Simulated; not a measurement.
**Scatterers in a linear In chain**

Which defect blocks the current most, and in which spin?

Method: DFT PBE, plane waves, PAW; relaxation of a chain's period, in the first sound run; inputs show where later runs differ.

### 1. Starting point

The cell holds 1 atom: 1 In. Cell: a = 7.500 Å, b = 7.500 Å, c = 2.641 Å, α = 90.0°, β = 90.0°, γ = 90.0°. Vacuum lies along a and b. The structure's axis is c.

### 2. Relaxing the period

Band widths follow the bond lengths, so the chain is relaxed first. The atoms and the third cell vector are free; the box across stays fixed as vacuum. Moments are seeded so that a magnetic state can form if it lies lower. A Fermi-Dirac smearing is set since the result may be a metal. The pressure printed is a third of the stress's trace over the whole box, vacuum included; only the stress along the axis is relaxed.

File input.yaml:

```yaml
crystal:
  lattice:
    - [7.5, 0.0, 0.0]
    - [0.0, 7.5, 0.0]
    - [0.0, 0.0, 2.6412]
  atoms:
    - { symbol: In, position: [0.5, 0.5, 0.0], spin: 0.5 }
magnetization:
  spin_polarized: true
kpoints:
  mp_grid: { grid: [1, 1, 31] }
scf:
  occupations: { method: fermi_dirac, width: 0.05 }
hamiltonian:
  xc: pbe
relax:
  cell: { fix: [a, b, alpha, beta, gamma] }
  max_steps: 60
```

The run is started by

```console
$ dft run input.yaml --threads 4 --pin off --max-ram 8192MiB --backend cpu --events-out ev --progress --plain --runs-dir out
```

Numbers of over 12 decimals in the logs are rounded to 6 here.

The program printed:

```text
Engine: dft, x86_64-unknown-linux-gnu
Pseudopotentials: kind: paw
Pseudopotential: In, paw, valence charge 13, recommended cutoff 420 eV (normal), In.paw
Functional definition: PBE
  parameter kappa = 0.804
  parameter beta = 0.066725
  exchange = pbe_x(kappa = kappa, mu = beta*pi^2/3)
  correlation = pbe_c(beta = beta)
Crystal: 1 atoms, lattice volume = 148.567 Å³
Basis set: ecut = 420 eV, 2929 PW (Γ), exchange–correlation on 108×108×36 points (8 copies of the dense FFT grid, shifted against one another)
Bands: 11, of which v1, the nominal top of the filled ones, is band 7 counted from 1 (6 counted from 0)
Symmetry: 16 space group operations
Space group: P4/mmm (ITA 123), of the structure as read, at distance tolerance 5.3e-5 Å
Magnetic group: BNS 123.339 (UNI 999), of the structure as read, at distance tolerance 5.3e-5 Å
k-points: 16 of 31
Non-local potential: In, projectors of the file, l = 0: 2, l = 1: 2, l = 2: 2, l = 3: 2
PAW form: soft (Blöchl's): semilocal exchange-correlation on the pseudo side does not see the compensation charge
PAW one-centre angular grid: In, 590 points (default); XC on 64 Gauss nodes
Initial density: superposition of atomic densities (neutral atoms: chi_scale 0, normalization atom)
Starting moments: Σ|m| = 0.5 μB on 1 of 1 site
Initial wavefunctions: pseudopotential atomic-orbital guess
Functional: x = pbe(κ = 0.804, μ = 0.219515), c = pbe(β = 0.066725)
iter 1 solved again at ethr=1.43e-3 eV; its pass at ethr=3.10e-3 eV (dr2=1.86e-1 eV) is discarded
SCF iter   1: F=—  HF=-5596.550847 eV  |F-HF|=—  |Δ(HF+E_count)|=         —  Δρ=1.19e-2 (↑1.19e-2 ↓1.04e-2)  dr2=1.89e-1  dr2_m=1.41e-1  M=0.083 μB ∫|m|=0.083 μB  β_m=0.30  ethr=1.43e-3  ⟨swp⟩=1.0  Hψ=2921  notcnv=0
preconditioner: auto → LDOS  [metal: Δε(μ)=0.072 eV  Ē_g=16.227 eV  σ=0.050 eV  W_gap=0.33  n_scr=12 (ndim 8)  ℏωp=11.0 eV  f_vac=0.601  D(μ)=1.51/eV (n_scr^D=8)]
spin=Collinear: LDOS preconditioning applied to the charge; magnetization (m = ρ↑ − ρ↓) channel mixes plain (no charge-response kernel on spin).
SCF iter   2: F=—  HF=-5596.533652 eV  |F-HF|=—  |Δ(HF+E_count)|=   1.72e-2  Δρ=7.96e-3 (↑7.96e-3 ↓7.76e-3)  dr2=9.62e-2  dr2_m=7.08e-2  M=0.070 μB ∫|m|=0.070 μB  β_m=0.30  ethr=1.43e-3  ⟨swp⟩=1.9  Hψ=430  notcnv=0
SCF iter   3: F=—  HF=-5596.512891 eV  |F-HF|=—  |Δ(HF+E_count)|=   2.08e-2  Δρ=5.91e-3 (↑4.49e-3 ↓5.91e-3)  dr2=1.06e-2  dr2_m=3.56e-2  M=0.060 μB ∫|m|=0.060 μB  β_m=0.30  ethr=7.40e-4  ⟨swp⟩=2.7  Hψ=712  notcnv=0
SCF iter   4: F=—  HF=-5596.518908 eV  |F-HF|=—  |Δ(HF+E_count)|=   6.02e-3  Δρ=3.93e-3 (↑3.93e-3 ↓3.39e-3)  dr2=2.87e-3  dr2_m=1.79e-2  M=0.052 μB ∫|m|=0.052 μB  β_m=0.30  ethr=8.12e-5  ⟨swp⟩=2.0  Hψ=705  notcnv=0
SCF iter   5: F=—  HF=-5596.520761 eV  |F-HF|=—  |Δ(HF+E_count)|=   1.85e-3  Δρ=2.71e-3 (↑2.71e-3 ↓2.48e-3)  dr2=9.77e-4  dr2_m=9.04e-3  M=0.045 μB ∫|m|=0.045 μB  β_m=0.30  ethr=2.21e-5  ⟨swp⟩=2.9  Hψ=591  notcnv=0
SCF iter   6: F=—  HF=-5596.522009 eV  |F-HF|=—  |Δ(HF+E_count)|=   1.25e-3  Δρ=1.84e-3 (↑1.84e-3 ↓1.83e-3)  dr2=5.06e-5  dr2_m=4.56e-3  M=0.039 μB ∫|m|=0.039 μB  β_m=0.30  ethr=7.52e-6  ⟨swp⟩=2.4  Hψ=599  notcnv=0
SCF iter   7: F=—  HF=-5596.522606 eV  |F-HF|=—  |Δ(HF+E_count)|=   5.97e-4  Δρ=1.30e-3 (↑1.30e-3 ↓1.30e-3)  dr2=1.87e-5  dr2_m=2.30e-3  M=0.034 μB ∫|m|=0.035 μB  β_m=0.30  ethr=3.89e-7  ⟨swp⟩=1.7  Hψ=421  notcnv=0
Mixer restart at iter 7: flushing history
spin-set hold released at iteration 7 (site moments contracting): the magnetisation degrees of freedom join the quasi-Newton model from the next iteration; the mixer history was flushed
SCF iter   8: F=—  HF=-5596.522915 eV  |F-HF|=—  |Δ(HF+E_count)|=   3.09e-4  Δρ=9.28e-4 (↑9.28e-4 ↓9.26e-4)  dr2=1.11e-5  dr2_m=1.17e-3  M=0.030 μB ∫|m|=0.030 μB  β_m=0.65  ethr=1.44e-7  ⟨swp⟩=1.3  Hψ=372  notcnv=0
SCF iter   9: F=—  HF=-5596.523336 eV  |F-HF|=—  |Δ(HF+E_count)|=   4.20e-4  Δρ=6.13e-5 (↑5.54e-5 ↓6.13e-5)  dr2=5.36e-7  dr2_m=4.58e-6  M=0.015 μB ∫|m|=0.016 μB  β_m=0.82  ethr=8.54e-8  ⟨swp⟩=2.5  Hψ=676  notcnv=0
SCF iter  10: F=—  HF=-5596.523368 eV  |F-HF|=—  |Δ(HF+E_count)|=   3.24e-5  Δρ=4.13e-5 (↑3.81e-5 ↓4.13e-5)  dr2=1.28e-7  dr2_m=2.14e-6  M=0.010 μB ∫|m|=0.011 μB  β_m=0.91  ethr=4.12e-9  ⟨swp⟩=2.6  Hψ=598  notcnv=0
SCF iter  11: F=—  HF=-5596.523395 eV  |F-HF|=—  |Δ(HF+E_count)|=   2.68e-5  Δρ=5.14e-6 (↑5.14e-6 ↓4.12e-6)  dr2=4.35e-8  dr2_m=1.63e-8  M=0.001 μB ∫|m|=0.001 μB  β_m=0.96  ethr=7.69e-10  ⟨swp⟩=5.8  Hψ=1253  notcnv=0
SCF iter  12: F=—  HF=-5596.523395 eV  |F-HF|=—  |Δ(HF+E_count)|=   2.28e-7  Δρ=2.52e-6 (↑2.52e-6 ↓2.48e-6)  dr2=3.09e-8  dr2_m=9.16e-10  M=0.000 μB ∫|m|=0.000 μB  β_m=0.82  ethr=3.34e-10  ⟨swp⟩=4.0  Hψ=1042  notcnv=0
SCF iter  13: F=—  HF=-5596.523395 eV  |F-HF|=—  |Δ(HF+E_count)|=  3.22e-10  Δρ=5.69e-7 (↑5.69e-7 ↓3.07e-7)  dr2=1.51e-9  dr2_m=1.29e-10  M=0.000 μB ∫|m|=0.000 μB  β_m=0.91  ethr=2.38e-10  ⟨swp⟩=3.8  Hψ=941  notcnv=0
SCF iter  14: F=-5596.523395 eV  HF=-5596.523395 eV  |F-HF|=2.09e-11  |Δ(HF+E_count)|=   2.26e-9  Δρ=8.35e-8 (↑8.35e-8 ↓6.34e-8)  dr2=7.85e-11  dr2_m=1.46e-12  M=0.000 μB ∫|m|=0.000 μB  ethr=1.16e-11  ⟨swp⟩=3.0  Hψ=812  notcnv=0
WARN: the starting moments were not kept: the SCF closed with an absolute magnetisation of 4.6e-6 μB, where they sum to 0.5 μB in size (1 site). That is at most 0.1 of that sum. Measured as dr2_m measures the in/out step, that magnetisation stands 1.1e-12 eV from none, at or under the dr2_threshold of 1.0e-7 eV: it is no larger than a step whose dr2_m would equal this threshold. The system may hold no moment; this SC [...]
SCF 1 converged in 14 iterations: F = -5596.523395 eV  dr2 = 7.85e-11
  greatest PAW one-centre occupation: 0.982 electrons in one spin orbital (limit 2), on the In atom at site 0 (counted from 0), in its partial waves of l = 2
relax step   1: F+E_penalty+E_count = -5596.52339507 eV  Δ(F+E_penalty+E_count) = +0.000e0 eV  max|allowed force component| = 0.000e0 eV/Å  Δτ_max = 0.0000 Å  P = +0.879 GPa  Ω = 148.567 Å³  fix = [a, b, alpha, beta, gamma]  reactions: a +0.205, b +0.205 GPa  (14 SCF iters, dr2 threshold 1.00e-7 eV, accepted)
Crystal: 1 atoms, lattice volume = 154.362 Å³
Basis set: ecut = 420 eV, 3073 PW (Γ), exchange–correlation on 108×108×36 points (8 copies of the dense FFT grid, shifted against one another)
Initial density: handed on by an earlier stage of this run
Starting moments: Σ|m| = 0.5 μB on 1 of 1 site; this step starts from the density that it was given
Initial wavefunctions: those handed on with the density
[...]
SCF iter   9: F=-5596.611584 eV  HF=-5596.611584 eV  |F-HF|=9.48e-10  |Δ(HF+E_count)|=   2.49e-9  Δρ=3.61e-7 (↑3.61e-7 ↓3.58e-7)  dr2=3.33e-13  dr2_m=1.90e-10  M=-0.004 μB ∫|m|=0.004 μB  β_m=0.99  ethr=1.00e-12  ⟨swp⟩=1.0  Hψ=1050  notcnv=0
iter 10 did not close the SCF: its close was put off for a magnetic moment that had not settled (scf_convergence_deferred on its scf_iter line)
SCF iter  10: F=-5596.611584 eV  HF=-5596.611584 eV  |F-HF|=8.83e-10  |Δ(HF+E_count)|=   4.54e-9  Δρ=3.47e-7 (↑3.47e-7 ↓3.47e-7)  dr2=4.23e-13  dr2_m=1.78e-10  M=-0.004 μB ∫|m|=0.004 μB  β_m=1.00  ethr=1.00e-12  ⟨swp⟩=1.0  Hψ=1087  notcnv=0
SCF iter  11: F=-5596.611584 eV  HF=-5596.611584 eV  |F-HF|=6.91e-11  |Δ(HF+E_count)|=   5.90e-8  Δρ=9.66e-8 (↑9.66e-8 ↓8.55e-8)  dr2=8.03e-12  dr2_m=1.02e-11  M=-0.001 μB ∫|m|=0.001 μB  ethr=1.00e-12  ⟨swp⟩=1.0  Hψ=1334  notcnv=0
the starting moments were not kept: the SCF closed with an absolute magnetisation of 1.0e-3 μB, where they sum to 0.5 μB in size (1 site). That is at most 0.1 of that sum. Measured as dr2_m measures the in/out step, that magnetisation stands 4.9e-8 eV from none, at or under the dr2_threshold of 1.0e-7 eV: it is no larger than a step whose dr2_m would equal this threshold.
SCF 3 converged in 11 iterations: F = -5596.611584 eV  dr2 = 8.03e-12
relax step   3: F+E_penalty+E_count = -5596.61158436 eV  Δ(F+E_penalty+E_count) = -3.801e-2 eV  max|allowed force component| = 0.000e0 eV/Å  Δτ_max = 0.0000 Å  P = +0.231 GPa  Ω = 160.757 Å³  energy of the carried Pulay correction = -7.615e-4 eV  fix = [a, b, alpha, beta, gamma]  reactions: a +0.169, b +0.169 GPa  (11 SCF iters, dr2 threshold 1.00e-7 eV, accepted)
[...]
relax step   4: F+E_penalty+E_count = -5596.61289766 eV  Δ(F+E_penalty+E_count) = -1.313e-3 eV  max|allowed force component| = 0.000e0 eV/Å  Δτ_max = 0.0000 Å  P = +0.059 GPa  Ω = 163.556 Å³  energy of the carried Pulay correction = -9.270e-4 eV  fix = [a, b, alpha, beta, gamma]  reactions: a +0.168, b +0.168 GPa  (11 SCF iters, dr2 threshold 1.00e-7 eV, accepted)
[...]
relax step   5: F+E_penalty+E_count = -5596.61343924 eV  Δ(F+E_penalty+E_count) = -5.416e-4 eV  max|allowed force component| = 0.000e0 eV/Å  Δτ_max = 0.0000 Å  P = +0.106 GPa  Ω = 162.690 Å³  energy of the carried Pulay correction = -8.762e-4 eV  fix = [a, b, alpha, beta, gamma]  reactions: a +0.168, b +0.168 GPa  (6 SCF iters, dr2 threshold 6.35e-8 eV, accepted)
Basis set: ecut = 420 eV, 3185 PW (Γ), exchange–correlation on 108×108×40 points (8 copies of the dense FFT grid, shifted against one another)
Initial wavefunctions: pseudopotential atomic-orbital guess (no wavefunctions were taken with the density)
iter 1 solved again at ethr=3.87e-7 eV; its pass at ethr=3.10e-3 eV (dr2=5.03e-5 eV) is discarded
SCF iter   1: F=—  HF=-5596.613850 eV  |F-HF|=—  |Δ(HF+E_count)|=         —  Δρ=2.45e-5 (↑2.45e-5 ↓2.45e-5)  dr2=7.29e-7  dr2_m=2.78e-12  M=0.000 μB ∫|m|=0.000 μB  β_m=0.30  ethr=3.87e-7  ⟨swp⟩=2.8  Hψ=3196  notcnv=0
preconditioner: auto → LDOS  [metal: Δε(μ)=0.107 eV  Ē_g=15.656 eV  σ=0.050 eV  W_gap=0.41  n_scr=12 (ndim 8)  ℏωp=10.5 eV  f_vac=0.627  D(μ)=2.26/eV (n_scr^D=8)]
spin=Collinear: LDOS preconditioning applied to the charge; magnetization (m = ρ↑ − ρ↓) channel mixes plain (no charge-response kernel on spin).
SCF iter   2: F=—  HF=-5596.613848 eV  |F-HF|=—  |Δ(HF+E_count)|=   1.60e-6  Δρ=1.58e-5 (↑1.58e-5 ↓1.58e-5)  dr2=2.64e-7  dr2_m=2.13e-12  M=0.000 μB ∫|m|=0.000 μB  β_m=0.50  ethr=5.61e-9  ⟨swp⟩=2.1  Hψ=558  notcnv=0
SCF iter   3: F=—  HF=-5596.613857 eV  |F-HF|=—  |Δ(HF+E_count)|=   8.61e-6  Δρ=3.55e-6 (↑3.54e-6 ↓3.55e-6)  dr2=1.23e-8  dr2_m=1.40e-12  M=0.000 μB ∫|m|=0.000 μB  β_m=0.59  ethr=2.03e-9  ⟨swp⟩=2.1  Hψ=574  notcnv=0
SCF iter   4: F=—  HF=-5596.613857 eV  |F-HF|=—  |Δ(HF+E_count)|=   2.10e-7  Δρ=3.32e-7 (↑3.32e-7 ↓3.31e-7)  dr2=2.35e-10  dr2_m=1.29e-12  M=0.000 μB ∫|m|=0.000 μB  β_m=0.77  ethr=9.44e-11  ⟨swp⟩=2.0  Hψ=570  notcnv=0
SCF iter   5: F=—  HF=-5596.613859 eV  |F-HF|=—  |Δ(HF+E_count)|=   2.40e-6  Δρ=7.56e-8 (↑7.56e-8 ↓6.02e-8)  dr2=8.58e-11  dr2_m=1.26e-12  M=0.000 μB ∫|m|=0.000 μB  β_m=0.89  ethr=1.81e-12  ⟨swp⟩=3.4  Hψ=656  notcnv=0
SCF iter   6: F=—  HF=-5596.613859 eV  |F-HF|=—  |Δ(HF+E_count)|=  8.99e-10  Δρ=5.01e-8 (↑5.01e-8 ↓2.90e-8)  dr2=3.43e-11  dr2_m=1.27e-12  M=0.000 μB ∫|m|=0.000 μB  β_m=0.94  ethr=1.00e-12  ⟨swp⟩=2.0  Hψ=412  notcnv=0
SCF iter   7: F=-5596.613859 eV  HF=-5596.613859 eV  |F-HF|=3.64e-12  |Δ(HF+E_count)|=  1.68e-10  Δρ=3.55e-8 (↑3.55e-8 ↓2.66e-8)  dr2=3.38e-12  dr2_m=1.32e-12  M=0.000 μB ∫|m|=0.000 μB  ethr=1.00e-12  ⟨swp⟩=3.5  Hψ=1333  notcnv=0
the starting moments were not kept: the SCF closed with an absolute magnetisation of 4.8e-4 μB, where they sum to 0.5 μB in size (1 site). That is at most 0.1 of that sum.
SCF 6 converged in 7 iterations: F = -5596.613859 eV  dr2 = 3.38e-12
relax step   6: F+E_penalty+E_count = -5596.61385917 eV  Δ(F+E_penalty+E_count) = -4.199e-4 eV  max|allowed force component| = 0.000e0 eV/Å  Δτ_max = 0.0000 Å  P = +0.104 GPa  Ω = 162.690 Å³  fix = [a, b, alpha, beta, gamma]  reactions: a +0.167, b +0.167 GPa  stress off target by 2.34e-2 GPa on what of the cell is left free  SCF on the basis re-selected at this cell (its energy is not comparable with the rows above)  (7 SCF iters)
basis re-selected at this cell: Δ(F+E_penalty+E_count) = -4.199e-4 eV, ΔP = -0.003 GPa vs the last step (what re-selecting the basis moved, of the pressure what is left beyond the Pulay correction that the steps carried, after the strain that the cell walked since its last selection, with what the two solves' SCF thresholds leave and, on support functions, any second-order correction that the steps lacked; it is no measure of the basis error at this ecutwfc). The dense FFT grid was sized anew with the basis: this SCF ran on 54×54×20 points, the steps before it on 54×54×18, so part of this shift can come from that change (see relax.cell in the input reference). [rest of the remark cut]
SCF converged after 7 iterations
Magnetization: 0.0005 μB (6.5002 up, 6.4998 down)
Absolute magnetization: 0.0005 μB (∫|ρ↑−ρ↓|, with the PAW one-centre terms)
Spin contamination: 0.0000 ħ² per cell (⟨S²⟩ above its minimum at these occupations)
Per-site moments (μB) at R_I (Å): [(0.000100351, 1.193062)]
Free energy (F): -5596.613859 eV
Harris-Foulkes:  -5596.613859 eV  (|F-HF|=3.64e-12)
Internal energy: -5596.595182 eV  (E = F + TS)
E sigma→0 (E₀):  -5596.604521 eV
Entropy (-TS):   -0.018677 eV (-18.677 meV/atom)
Fermi energy:    -1.149512 eV
--- Per-component energies (eV) ---
  E_band       = -173.940003
  E_kinetic    = 239.867277
  E_local      = -2491.471918  (includes V_loc(G=0)·N_el)
  E_nonlocal   = 365.517715
  E_hartree    = 1053.626964
  E_xc         = -214.760055
  E_vxc        = -98.067689  (∫ρ·V_xc dr)
  E_paw        = -4150.887999  (= ΣΔE_a)
  E_vpaw       = -297.039237  (= ΣTr[D̂ρ^β])
  E_aug_tail   = 0.000026  (compensation charges beyond the density's cutoff)
  E_ewald      = -398.487191
  E_smearing   = -0.018677  (= −TS)
  E_closure    = 0.000000  (closes the sum)
  Σ components = -5596.613859   (vs F -5596.613859, Δ=0.00e0)
--- Forces (eV/Å), atoms counted from 1 ---
  atom   1  In     0.00000000     0.00000000     0.00000000
  max |Σ_I F_I| component: 0.00e0 eV/Å
--- Stress (GPa, compression-positive) ---
        0.166979       0.000000       0.000000
        0.000000       0.166979       0.000000
        0.000000       0.000000      -0.023358
  P = ⅓ Tr σ = 0.1035 GPa (1.035 kbar)
--- Relaxed structure (5 steps of the walk, 5 accepted, 1 SCFs on fresh bases) ---
  F+E_penalty+E_count = -5596.61385917 eV   max|allowed force component| = 0.000e0 eV/Å   (the final SCF, on the basis selected at the relaxed cell)
  cell:  # Å, volume = 162.6903 Å³
    - [7.5, 0.0, 0.0]
    - [0.0, 7.5, 0.0]
    - [0.0, 0.0, 2.892272]
  atoms:
    - { symbol: In, position: [0.5, 0.5, 0.0] }
```

It took 5.3 s on 4 threads of Intel Xeon Platinum 8488C (Sapphire Rapids), shared host; peak memory 0.48 GiB; 19 s of CPU time.

Relaxation path:

| step | energy less that of the first step (eV) | largest force component (eV/Å) | pressure (GPa) | volume (Å³) |
| --- | --- | --- | --- | --- |
| 1 | 0.0000 | 0.0000 | 0.88 | 148.57 |
| 2 | -0.0502 | 0.0000 | 0.51 | 154.36 |
| 3 | -0.0882 | 0.0000 | 0.23 | 160.76 |
| 4 | -0.0895 | 0.0000 | 0.06 | 163.56 |
| 5 | -0.0900 | 0.0000 | 0.11 | 162.69 |
| 6* | -0.0905 | 0.0000 | 0.10 | 162.69 |

Relaxation steps marked * repeat the geometry before them on a plane-wave basis chosen anew for their cell, so energy and pressure can jump there.

| cell as run | before | after | change |
| --- | --- | --- | --- |
| c (Å) | 2.641 | 2.892 | +9.5 % |

The relaxed structure:

```cif
data_structure
_symmetry_space_group_name_H-M 'P 1'
_symmetry_Int_Tables_number 1
_cell_length_a 7.5000
_cell_length_b 7.5000
_cell_length_c 2.8923
_cell_angle_alpha 90.000
_cell_angle_beta 90.000
_cell_angle_gamma 90.000
_cell_volume 162.69
loop_
_atom_site_label
_atom_site_type_symbol
_atom_site_fract_x
_atom_site_fract_y
_atom_site_fract_z
_atom_site_occupancy
In1 In 0.50000 0.50000 0.00000 1
```

This step gave:

| Quantity | Value |
| --- | --- |
| energy at zero smearing | -5596.6045 eV |
| cell length along the wire | 2.892 Å |

The cell's length comes to 2.892 Å with no moment.

(Part 1 of 6 ends here.)

[Logs are printed without paths, hosts, clocks, repeated set-up lines and the standing remarks that a program may print on its own settings, such as how far it seeks lower states.]

[Hosts, paths, dates, database ids (printed as entryN), source tags and the programs' standing remarks are cut or masked in the printed files.]
